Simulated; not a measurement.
# Barriers and T(E) in SiC/AlN/NbC, part 2 of 5

Is SiC/AlN/NbC a contact for electrons or for holes? The semiconductor is SiC zinc blende(111), undoped, with its far face capped by hydrogen, and the metal is NbC rock salt(111), with AlN wurtzite(0001) between them (whole bilayers). After relaxation the nearest pair at the metal is Nb–Al at 2.98 Å, at a slant. The common net has a side of 3.114 Å, which strains the semiconductor by +0.5 %, the layer between by -0.5 % and the metal by -2.1 %, against typed lattice constants near PBE's. The first steps treat the bulk crystals alone.

PBE DFT, plane waves, PAW files (the session's first sound run).

So far: The structure; Layer spacing of the electrode, electrode SiC zinc blende(111).

### 3. The strained electrode, electrode NbC rock salt(111)

System of this step: NbC. The structure is trigonal, space group R-3m (No. 166). The conventional cell has a = 3.114 Å, b = 3.114 Å, c = 7.911 Å, α = 90.00°, β = 90.00°, γ = 120.00°. Nearest to Nb lie 6 C at 2.23 Å. Nearest to C lie 6 Nb at 2.23 Å. Farther neighbours are not listed.

The electrode is held to the junction's net and relaxed along the normal; its spacing is used for the ideal lead layers.

Contents of input.yaml:

```yaml
crystal:
  lattice:
    - [3.114, 0.0, 0.0]
    - [-1.557, 2.6968031074, 0.0]
    - [0.0, 0.0, 7.9107909366]
  atoms:
    - { symbol: Nb, position: [0.0, 0.0, 0.0] }
    - { symbol: C, position: [0.3333333333, 0.6666666667, 0.1666666667] }
    - { symbol: Nb, position: [0.6666666667, 0.3333333333, 0.3333333333] }
    - { symbol: C, position: [0.0, 0.0, 0.5] }
    - { symbol: Nb, position: [0.3333333333, 0.6666666667, 0.6666666667] }
    - { symbol: C, position: [0.6666666667, 0.3333333333, 0.8333333333] }
kpoints:
  mp_grid: { grid: [12, 12, 4] }
scf:
  occupations: { method: fermi_dirac, width: 0.1 }
  max_iter: 150
hamiltonian:
  xc: pbe
relax:
  f_tol: 0.01
  max_steps: 40
  cell: { fix: [a, b, angles] }
```

The run is started by

```console
> dft run input.yaml --threads 4 --pin off --max-ram 10240MiB --backend cpu --events-out ev --progress --plain --runs-dir out
```

Numbers of over 12 decimals in the logs are rounded to 6 here.

Log:

```text
[...]
Crystal: 6 atoms, lattice volume = 66.434 Å³
Basis set: ecut = 420 eV, 1275 PW (Γ), exchange–correlation on 48×48×108 points (8 copies of the dense FFT grid, shifted against one another)
Bands: 32, of which v1, the nominal top of the filled ones, is band 26 counted from 1 (25 counted from 0)
Symmetry: 36 space group operations
[...]
k-points: 69 of 576
[...]
SCF iter   1: F=—  HF=-14412.897313 eV  |F-HF|=—  |Δ(HF+E_count)|=         —  Δρ=4.02e-3  dr2=1.33e-2  ethr=1.77e-3  ⟨swp⟩=5.0  Hψ=8863  notcnv=0
[...]
SCF iter   6: F=-14412.893832 eV  HF=-14412.893832 eV  |F-HF|=1.28e-9  |Δ(HF+E_count)|=   1.42e-8  Δρ=2.14e-6  dr2=3.18e-9  ethr=9.27e-11  ⟨swp⟩=1.8  Hψ=6694  notcnv=0
SCF 1 converged in 6 iterations: F = -14412.893832 eV  dr2 = 3.18e-9
[...]
relax step   1: F+E_penalty+E_count = -14412.89383158 eV  Δ(F+E_penalty+E_count) = +0.000e0 eV  max|allowed force component| = 4.450e-26 eV/Å  Δτ_max = 0.0000 Å  P = +5.886 GPa  Ω = 66.434 Å³  fix = [a, b, alpha, beta, gamma]  reactions: a +10.275, b +10.275 GPa  (6 SCF iters, dr2 threshold 1.00e-7 eV, accepted)
Crystal: 6 atoms, lattice volume = 65.785 Å³
[...]
SCF iter   5: F=-14412.895437 eV  HF=-14412.895437 eV  |F-HF|=4.07e-10  |Δ(HF+E_count)|=   1.12e-7  Δρ=5.11e-6  dr2=1.26e-8  ethr=1.18e-9  ⟨swp⟩=4.0  Hψ=6581  notcnv=0
SCF 2 converged in 5 iterations: F = -14412.895437 eV  dr2 = 1.26e-8
relax step   2: F+E_penalty+E_count = -14412.89543674 eV  Δ(F+E_penalty+E_count) = -1.605e-3 eV  max|allowed force component| = 4.829e-27 eV/Å  Δτ_max = 0.0000 Å  P = +9.119 GPa  Ω = 65.785 Å³  energy of the carried Pulay correction = +9.624e-4 eV  fix = [a, b, alpha, beta, gamma]  reactions: a +12.371, b +12.371 GPa  (5 SCF iters, dr2 threshold 6.00e-7 eV, accepted)
Crystal: 6 atoms, lattice volume = 66.093 Å³
[...]
SCF iter   4: F=-14412.897456 eV  HF=-14412.897456 eV  |F-HF|=1.04e-8  |Δ(HF+E_count)|=   5.88e-7  Δρ=1.81e-5  dr2=1.33e-7  ethr=1.18e-9  ⟨swp⟩=2.8  Hψ=8917  notcnv=0
SCF 3 converged in 4 iterations: F = -14412.897456 eV  dr2 = 1.33e-7
relax step   3: F+E_penalty+E_count = -14412.89745578 eV  Δ(F+E_penalty+E_count) = -2.019e-3 eV  max|allowed force component| = 3.713e-26 eV/Å  Δτ_max = 0.0000 Å  P = +7.564 GPa  Ω = 66.093 Å³  energy of the carried Pulay correction = +5.043e-4 eV  fix = [a, b, alpha, beta, gamma]  reactions: a +11.360, b +11.360 GPa  (4 SCF iters, dr2 threshold 6.00e-7 eV, accepted)
[...]
SCF iter   5: F=-14412.897003 eV  HF=-14412.897003 eV  |F-HF|=1.82e-12  |Δ(HF+E_count)|=  1.11e-10  Δρ=9.06e-8  dr2=3.09e-12  ethr=1.00e-12  ⟨swp⟩=4.0  Hψ=6793  notcnv=0
SCF 4 converged in 5 iterations: F = -14412.897003 eV  dr2 = 3.09e-12
relax step   4: F+E_penalty+E_count = -14412.89700347 eV  Δ(F+E_penalty+E_count) = +4.523e-4 eV  max|allowed force component| = 4.469e-27 eV/Å  Δτ_max = 0.0000 Å  P = +7.555 GPa  Ω = 66.093 Å³  fix = [a, b, alpha, beta, gamma]  reactions: a +11.355, b +11.355 GPa  stress off target by 4.44e-2 GPa on what of the cell is left free  SCF on the basis re-selected at this cell (its energy is not comparable with the rows above)  (5 SCF iters)
basis re-selected at this cell: Δ(F+E_penalty+E_count) = +4.523e-4 eV, ΔP = -0.008 GPa vs the last step (what re-selecting the basis moved, of the pressure what is left beyond the Pulay correction that the steps carried, after the strain that the cell walked since its last selection, with what the two solves' SCF thresholds leave and, on support functions, any second-order correction that the steps lacked; it is no m [...]
SCF converged after 5 iterations
Free energy (F): -14412.897003 eV
[...]
Internal energy: -14412.821704 eV  (E = F + TS)
E sigma→0 (E₀):  -14412.859354 eV
Entropy (-TS):   -0.075299 eV (-12.550 meV/atom)
Fermi energy:    19.082927 eV
[...]
--- Stress (GPa, compression-positive) ---
       11.355281      -0.000000      -0.000000
        0.000000      11.355281       0.000000
        0.000000       0.000000      -0.044412
  P = ⅓ Tr σ = 7.5554 GPa (75.554 kbar)
--- Relaxed structure (3 steps of the walk, 3 accepted, 1 SCFs on fresh bases) ---
[...]
cell:  # Å, volume = 66.0927 Å³
    - [3.114000, 0, 0]
    - [-1.557000, 2.696803, 0]
    - [0, 0, 7.870198]
  atoms:
    - { symbol: Nb, position: [0, 0, 0] }
    - { symbol: C, position: [0.333333, 0.666667, 0.166667] }
    - { symbol: Nb, position: [0.666667, 0.333333, 0.333333] }
    - { symbol: C, position: [0, 0, 0.500000] }
    - { symbol: Nb, position: [0.333333, 0.666667, 0.666667] }
    - { symbol: C, position: [0.666667, 0.333333, 0.833333] }
```

Elapsed: 5.2 s, on 4 threads of Arm Neoverse V2, shared host; peak memory 0.43 GiB; 19 s of CPU time.

Step by step:

```tsv
step	energy less that of the first step (eV)	largest force component (eV/Å)	pressure (GPa)	volume (Å³)
1	0.0000	0.0000	5.89	66.43
2	-0.0016	0.0000	9.12	65.78
3	-0.0036	0.0000	7.56	66.09
4*	-0.0032	0.0000	7.56	66.09
```

Relaxation steps marked * repeat the geometry before them on a plane-wave basis chosen anew for their cell, so energy and pressure can jump there.

Forces are held to the 36 operations that the run works with; a distortion that breaks them can't arise in this run.

```tsv
conventional cell, symmetrised	before	after	change
a (Å)	3.114	3.114	+0.0 %
b (Å)	3.114	3.114	+0.0 %
c (Å)	7.911	7.870	-0.5 %
volume (Å³/atom)	11.07	11.02	-0.5 %
```

The relaxed structure:

```cif
data_structure
_symmetry_space_group_name_H-M 'P 1'
_symmetry_Int_Tables_number 1
_cell_length_a 3.1140
_cell_length_b 3.1140
_cell_length_c 7.8702
_cell_angle_alpha 90.000
_cell_angle_beta 90.000
_cell_angle_gamma 120.000
_cell_volume 66.09
loop_
_atom_site_label
_atom_site_type_symbol
_atom_site_fract_x
_atom_site_fract_y
_atom_site_fract_z
_atom_site_occupancy
Nb1 Nb 0.00000 0.00000 0.00000 1
C2 C 0.33333 0.66667 0.16667 1
Nb3 Nb 0.66667 0.33333 0.33333 1
C4 C 0.00000 0.00000 0.50000 1
Nb5 Nb 0.33333 0.66667 0.66667 1
C6 C 0.66667 0.33333 0.83333 1
```

Numbers from this step:

| Quantity | Value |
| --- | --- |
| free energy | -14412.8970 eV |
| Fermi energy | 19.08 eV |
| pressure | 7.555 GPa |

### 4. Relaxation

System of this step: SiC/AlN/NbC. The cell holds 20 atoms: 5 C, 3 Si, 4 N, 4 Al, 3 Nb and 1 H. Its edges and angles: a = 3.114 Å, b = 3.114 Å, c = 39.239 Å, α = 90.0°, β = 90.0°, γ = 120.0°. Vacuum lies along c.

The bonds at the contact set its dipole, and with it the barrier heights, so the interface is relaxed first in a short slab. The dipole correction removes the field between the unlike outer faces.

Contents of input.yaml:

```yaml
crystal:
  lattice:
    - [3.114, 0.0, 0.0]
    - [-1.557, 2.6968031074, 0.0]
    - [0.0, 0.0, 39.2388230557]
  atoms:
    - { symbol: C, position: [0.0, 0.0, 0.2038797134] }
    - { symbol: Si, position: [0.33333333, 0.66666667, 0.2199298308] }
    - { symbol: C, position: [0.33333333, 0.66666667, 0.2680801828] }
    - { symbol: Si, position: [0.66666667, 0.33333333, 0.2841303001] }
    - { symbol: C, position: [0.66666667, 0.33333333, 0.3322806522] }
    - { symbol: Si, position: [0.0, 0.0, 0.3483307695] }
    - { symbol: "N", position: [0.0, 0.0, 0.3959876525] }
    - { symbol: Al, position: [0.33333333, 0.66666667, 0.4111379445] }
    - { symbol: "N", position: [0.33333333, 0.66666667, 0.460183805] }
    - { symbol: Al, position: [0.0, 0.0, 0.475334097] }
    - { symbol: "N", position: [0.0, 0.0, 0.5243799575] }
    - { symbol: Al, position: [0.33333333, 0.66666667, 0.5395302495] }
    - { symbol: "N", position: [0.33333333, 0.66666667, 0.5885761101] }
    - { symbol: Al, position: [0.0, 0.0, 0.6037264021] }
    - { symbol: Nb, position: [0.33333333, 0.66666667, 0.6617161375] }
    - { symbol: C, position: [0.66666667, 0.33333333, 0.6953171747] }
    - { symbol: Nb, position: [0.0, 0.0, 0.728918212] }
    - { symbol: C, position: [0.33333333, 0.66666667, 0.7625192493] }
    - { symbol: Nb, position: [0.66666667, 0.33333333, 0.7961202866] }
    - { symbol: H, position: [0.0, 0.0, 0.1758462528] }
kpoints:
  mp_grid: { grid: [8, 8, 1] }
scf:
  occupations: { method: fermi_dirac, width: 0.1 }
  max_iter: 150
hamiltonian:
  xc: pbe
efield:
  axis: 3
  dipole_correction: true
relax:
  f_tol: 0.04
  max_steps: 60
output:
  forces: true
```

Log:

```text
[...]
Crystal: 20 atoms, lattice volume = 329.522 Å³
Basis set: ecut = 420 eV, 6395 PW (Γ), exchange–correlation on 48×48×540 points (8 copies of the dense FFT grid, shifted against one another)
Bands: 72, of which v1, the nominal top of the filled ones, is band 52 counted from 1 (51 counted from 0)
Symmetry: 6 space group operations
[...]
k-points: 10 of 64 (time reversal used)
[...]
SCF iter   1: F=—  HF=-20533.865621 eV  |F-HF|=—  |Δ(HF+E_count)|=         —  Δρ=7.49e-3  dr2=1.13e1  ethr=1.77e-3  p=-0.081 e·Å  D=-4.44e-2 V/Å  ΔV_dip=1.74 eV  dr2_dipole=8.63e0  V_vac-E_F(+/−)=4.67/2.91 eV  ⟨swp⟩=10.3  Hψ=4035  notcnv=0  defer=17
efield: sawtooth ramp at fractional position 0.9360 (placed from the atoms, in the widest stretch of the axis that holds none; the zero of the levels goes with the place), width 0.1000; the density the first Hamiltonian is built on has a dipole p = -0.081 e·Å; the dipole correction subtracts the counter field D = -4.44e-2 V/Å, which shifts the + side's vacuum level by +1.74 eV against the − side's; the planar-averaged density in the ramp window peaks in size at 9.9e-5 e/Å³
[...]
SCF iter   2: F=—  HF=-20744.173775 eV  |F-HF|=—  |Δ(HF+E_count)|=    2.10e2  Δρ=2.54e-1  dr2=4.17e4  ethr=1.77e-3  p=-0.804 e·Å  D=-4.42e-1 V/Å  ΔV_dip=17.33 eV  dr2_dipole=4.50e4  V_vac-E_F(+/−)=13.91/-3.41 eV  ⟨swp⟩=31.5  Hψ=11913  notcnv=0  defer=60  recentre
[...]
SCF iter  15: F=-20533.517379 eV  HF=-20533.517387 eV  |F-HF|=7.76e-6  |Δ(HF+E_count)|=   4.75e-6  Δρ=2.29e-5  dr2=6.19e-6  ethr=3.85e-8  p=-0.110 e·Å  D=-6.05e-2 V/Å  ΔV_dip=2.37 eV  dr2_dipole=4.08e-6  V_vac-E_F(+/−)=4.64/2.27 eV  ⟨swp⟩=4.6  Hψ=2059  notcnv=0
WARN: efield: at this solve's end the planar-averaged density reaches 6.69e-5 e/Å³ inside the ramp window [0.9105, 0.0615] (bound 1e-5 e/Å³); the window's nearer edge stands 4.49 Å from this solve's nearest atom along the axis. Its work functions, free energy, forces, stress, dipole, levels and responses can be off, and this figure does not tell by how much. A short vacuum, a low `basis.ecutwfc` or `basis.ecutrho_ratio` and negative occupations (`scf.occupations.method`) can put density there. See the manual's quickstart, § The vacuum guard
SCF 1 converged in 15 iterations: F = -20533.517379 eV  dr2 = 6.19e-6
[...]
relax step   1: F+E_penalty+E_count = -20533.51737903 eV  Δ(F+E_penalty+E_count) = +0.000e0 eV  max|allowed force component| = 1.675e0 eV/Å  Δτ_max = 0.0000 Å  (15 SCF iters, dr2 threshold 4.00e-5 eV, accepted)
[...]
SCF iter   1: F=—  HF=-20533.863716 eV  |F-HF|=—  |Δ(HF+E_count)|=         —  Δρ=1.12e-2  dr2=1.18e0  ethr=1.14e-3  p=-0.110 e·Å  D=-6.05e-2 V/Å  ΔV_dip=2.37 eV  dr2_dipole=1.02e-1  V_vac-E_F(+/−)=4.64/2.27 eV  ⟨swp⟩=1.2  Hψ=3398  notcnv=0  defer=29
efield: sawtooth ramp at fractional position 0.9360 (handed on by an earlier solve), width 0.1000; the density the first Hamiltonian is built on has a dipole p = -0.110 e·Å; the dipole correction subtracts the counter field D = -6.05e-2 V/Å, which shifts the + side's vacuum level by +2.37 eV against the − side's; the planar-averaged density in the ramp window peaks in size at 2.7e-5 e/Å³
[...]
SCF iter   2: F=—  HF=-20533.847434 eV  |F-HF|=—  |Δ(HF+E_count)|=   1.63e-2  Δρ=6.80e-3  dr2=6.75e-1  ethr=1.14e-3  p=-0.166 e·Å  D=-9.14e-2 V/Å  ΔV_dip=3.59 eV  dr2_dipole=3.59e-2  V_vac-E_F(+/−)=4.54/0.96 eV  ⟨swp⟩=5.4  Hψ=1977  notcnv=0  defer=35
[...]
SCF iter   6: F=-20533.746681 eV  HF=-20533.746656 eV  |F-HF|=2.48e-5  |Δ(HF+E_count)|=   7.58e-5  Δρ=9.27e-5  dr2=3.25e-5  ethr=9.62e-8  p=-0.117 e·Å  D=-6.42e-2 V/Å  ΔV_dip=2.52 eV  dr2_dipole=1.00e-6  V_vac-E_F(+/−)=4.56/2.04 eV  ⟨swp⟩=3.8  Hψ=2908  notcnv=0
[...]
SCF 2 converged in 6 iterations: F = -20533.746681 eV  dr2 = 3.25e-5
relax step   2: F+E_penalty+E_count = -20533.74668071 eV  Δ(F+E_penalty+E_count) = -2.293e-1 eV  max|allowed force component| = 7.037e-1 eV/Å  Δτ_max = 0.1931 Å  (6 SCF iters, dr2 threshold 1.00e-4 eV, accepted)
[...]
SCF iter   1: F=—  HF=-20533.885545 eV  |F-HF|=—  |Δ(HF+E_count)|=         —  Δρ=5.90e-3  dr2=5.63e-1  ethr=4.79e-4  p=-0.117 e·Å  D=-6.42e-2 V/Å  ΔV_dip=2.52 eV  dr2_dipole=3.39e-2  V_vac-E_F(+/−)=4.59/2.07 eV  ⟨swp⟩=1.5  Hψ=2339  notcnv=0  defer=37
[...]
eigensolver tolerance schedule calibrated: the retry pair's looser diagonalisation under-reported the residual by θ = 0.12 (0.14/decade); ethr = c·dr2/N_el runs at the constant in force after the calibration composes with the one it found (an armed cap, an earlier calibration), c = 4.9e-2
[...]
SCF iter   2: F=—  HF=-20533.856573 eV  |F-HF|=—  |Δ(HF+E_count)|=   2.90e-2  Δρ=3.35e-3  dr2=1.53e-1  ethr=2.67e-4  p=-0.125 e·Å  D=-6.86e-2 V/Å  ΔV_dip=2.69 eV  dr2_dipole=2.29e-3  V_vac-E_F(+/−)=4.58/1.89 eV  ⟨swp⟩=2.9  Hψ=1181  notcnv=0  defer=37
[...]
SCF iter   6: F=-20533.840109 eV  HF=-20533.840118 eV  |F-HF|=8.60e-6  |Δ(HF+E_count)|=   1.30e-5  Δρ=3.67e-5  dr2=1.15e-5  ethr=1.47e-8  p=-0.121 e·Å  D=-6.64e-2 V/Å  ΔV_dip=2.61 eV  dr2_dipole=5.18e-6  V_vac-E_F(+/−)=4.60/2.00 eV  ⟨swp⟩=3.9  Hψ=2909  notcnv=0
[...]
SCF 3 converged in 6 iterations: F = -20533.840109 eV  dr2 = 1.15e-5
relax step   3: F+E_penalty+E_count = -20533.84010932 eV  Δ(F+E_penalty+E_count) = -9.343e-2 eV  max|allowed force component| = 4.029e-1 eV/Å  Δτ_max = 0.0899 Å  (6 SCF iters, dr2 threshold 3.09e-5 eV, accepted)
[...]
relax step   4: F+E_penalty+E_count = -20533.85777354 eV  Δ(F+E_penalty+E_count) = -1.766e-2 eV  max|allowed force component| = 3.544e-1 eV/Å  Δτ_max = 0.0361 Å  (6 SCF iters, dr2 threshold 2.86e-5 eV, accepted)
[...]
relax step   5: F+E_penalty+E_count = -20533.86111163 eV  Δ(F+E_penalty+E_count) = -3.338e-3 eV  max|allowed force component| = 1.048e-1 eV/Å  Δτ_max = 0.0179 Å  (5 SCF iters, dr2 threshold 4.12e-5 eV, accepted)
SCF iter   1: F=—  HF=-20533.861987 eV  |F-HF|=—  |Δ(HF+E_count)|=         —  Δρ=3.97e-4  dr2=6.00e-3  ethr=1.28e-5  p=-0.122 e·Å  D=-6.71e-2 V/Å  ΔV_dip=2.63 eV  dr2_dipole=1.96e-3  V_vac-E_F(+/−)=4.61/1.98 eV  ⟨swp⟩=2.7  Hψ=1302  notcnv=0  defer=40
[...]
SCF iter   7: F=-20533.861607 eV  HF=-20533.861607 eV  |F-HF|=1.64e-9  |Δ(HF+E_count)|=   8.49e-8  Δρ=2.28e-6  dr2=2.98e-8  ethr=9.62e-11  p=-0.122 e·Å  D=-6.69e-2 V/Å  ΔV_dip=2.63 eV  dr2_dipole=5.47e-9  V_vac-E_F(+/−)=4.60/1.98 eV  ⟨swp⟩=5.2  Hψ=2418  notcnv=0
[...]
SCF 6 converged in 7 iterations: F = -20533.861607 eV  dr2 = 2.98e-8
relax step   6: F+E_penalty+E_count = -20533.86160730 eV  Δ(F+E_penalty+E_count) = -4.957e-4 eV  max|allowed force component| = 2.120e-2 eV/Å  Δτ_max = 0.0034 Å  (7 SCF iters, accepted)
SCF converged after 7 iterations
Free energy (F): -20533.861607 eV
[...]
Internal energy: -20533.754554 eV  (E = F + TS)
E sigma→0 (E₀):  -20533.808081 eV
Entropy (-TS):   -0.107053 eV (-5.353 meV/atom)
Fermi energy:    7.284817 eV
Dipole field:    D = -0.066855 V/Å  (p = -0.121747 e·Å, saw-weighted, corrected)
Work function:   Φ+ = 4.6027 eV   Φ− = 1.9804 eV
Levels:          The Fermi level and band energies are counted from a zero that moves with the ramp; work functions are not
Vacuum region:   at the solve's end the planar-averaged density reaches 5.77e-5 e/Å³ inside the ramp window [0.9105, 0.0615] (bound 1e-5 e/Å³)
[...]
--- Forces (eV/Å), atoms counted from 1 ---
  atom   1  C     -0.00000000    -0.00000000     0.00097828
  atom   2  Si     0.00000000     0.00000000    -0.00394457
  atom   3  C     -0.00000000    -0.00000000     0.00476673
  atom   4  Si     0.00000000     0.00000000    -0.00078620
  atom   5  C     -0.00000000    -0.00000000    -0.00318330
  atom   6  Si     0.00000000     0.00000000     0.01197848
  atom   7  N     -0.00000000    -0.00000000    -0.00383052
  atom   8  Al     0.00000000     0.00000000    -0.01860659
  atom   9  N     -0.00000000     0.00000000     0.01611332
  atom  10  Al    -0.00000000    -0.00000000    -0.00077782
  atom  11  N      0.00000000    -0.00000000    -0.00353377
  atom  12  Al     0.00000000     0.00000000     0.01641188
  atom  13  N      0.00000000     0.00000000    -0.02120438
  atom  14  Al    -0.00000000    -0.00000000     0.01326017
  atom  15  Nb    -0.00000000    -0.00000000    -0.00177266
  atom  16  C      0.00000000     0.00000000    -0.00378634
  atom  17  Nb    -0.00000000    -0.00000000     0.00159101
  atom  18  C     -0.00000000    -0.00000000     0.00069479
  atom  19  Nb     0.00000000     0.00000000    -0.00312272
  atom  20  H      0.00000000     0.00000000    -0.00125527
  max |Σ_I F_I| component: 9.47e-6 eV/Å
--- Relaxed structure (6 steps of the walk, 6 accepted, 0 SCFs on fresh bases) ---
  F+E_penalty+E_count = -20533.86160730 eV   max|allowed force component| = 2.120e-2 eV/Å
  atoms:
    - { symbol: C, position: [3.804883418096818e-17, -4.2188475233540975e-17, 0.204624] }
    - { symbol: Si, position: [0.333333, 0.666667, 0.219659] }
    - { symbol: C, position: [0.333333, 0.666667, 0.268066] }
    - { symbol: Si, position: [0.666667, 0.333333, 0.283648] }
    - { symbol: C, position: [0.666667, 0.333333, 0.332461] }
    - { symbol: Si, position: [3.525311834234104e-17, -4.2188475233540975e-17, 0.347077] }
    - { symbol: N, position: [3.351298053041025e-17, -4.2188475233540975e-17, 0.393490] }
    - { symbol: Al, position: [0.333333, 0.666667, 0.410220] }
    - { symbol: N, position: [0.333333, 0.666667, 0.458035] }
    - { symbol: Al, position: [3.631708124504875e-17, -4.2188475233540975e-17, 0.474841] }
    - { symbol: N, position: [3.466401772799305e-17, -4.2188475233541e-17, 0.522705] }
    - { symbol: Al, position: [0.333333, 0.666667, 0.539465] }
    - { symbol: N, position: [0.333333, 0.666667, 0.587345] }
    - { symbol: Al, position: [3.8638300265047023e-17, -4.2188475233540957e-17, 0.604892] }
    - { symbol: Nb, position: [0.333333, 0.666667, 0.665462] }
    - { symbol: C, position: [0.666667, 0.333333, 0.696757] }
    - { symbol: Nb, position: [3.974398581232882e-17, -4.218847523354151e-17, 0.730874] }
    - { symbol: C, position: [0.333333, 0.666667, 0.765266] }
    - { symbol: Nb, position: [0.666667, 0.333333, 0.794609] }
    - { symbol: H, position: [3.7822895383037255e-17, -4.2188475233540975e-17, 0.176429] }
```

Elapsed: 36 s, on 4 threads; peak memory 0.9 GiB; 2.3 min of CPU time.

Step by step:

```tsv
step	energy less that of the first step (eV)	largest force component (eV/Å)
1	0.0000	1.6754
2	-0.2293	0.7037
3	-0.3227	0.4029
4	-0.3404	0.3544
5	-0.3437	0.1048
6	-0.3442	0.0212
```

The run keeps the 6 symmetry operations that it works with, so distortions that break them were not tested.

The atoms that moved most (Å):

```tsv
atom	dx	dy	dz	length
Nb15	0.000	0.000	0.147	0.147
C18	0.000	0.000	0.108	0.108
N7	0.000	0.000	-0.098	0.098
N9	0.000	0.000	-0.084	0.084
Nb17	0.000	0.000	0.077	0.077
N11	0.000	0.000	-0.066	0.066
Nb19	0.000	0.000	-0.059	0.059
C16	0.000	0.000	0.057	0.057
```

Numbers from this step:

```yaml
free_energy: -20533.8616 eV
fermi_energy: 7.285 eV
```

The largest force component on a free atom ends at 0.021 eV/Å. At one or more of this run's solves the program warned of density in the dipole ramp over its bound, where dipole, forces and levels can be off.

(Part 2 of 5 ends here.)

[Logs are printed without paths, hosts, clocks, repeated set-up lines and the standing remarks that a program may print on its own settings, such as how far it seeks lower states.]

[Hosts, paths, dates, database ids (printed as entryN), source tags and the programs' standing remarks are cut or masked in the printed files.]
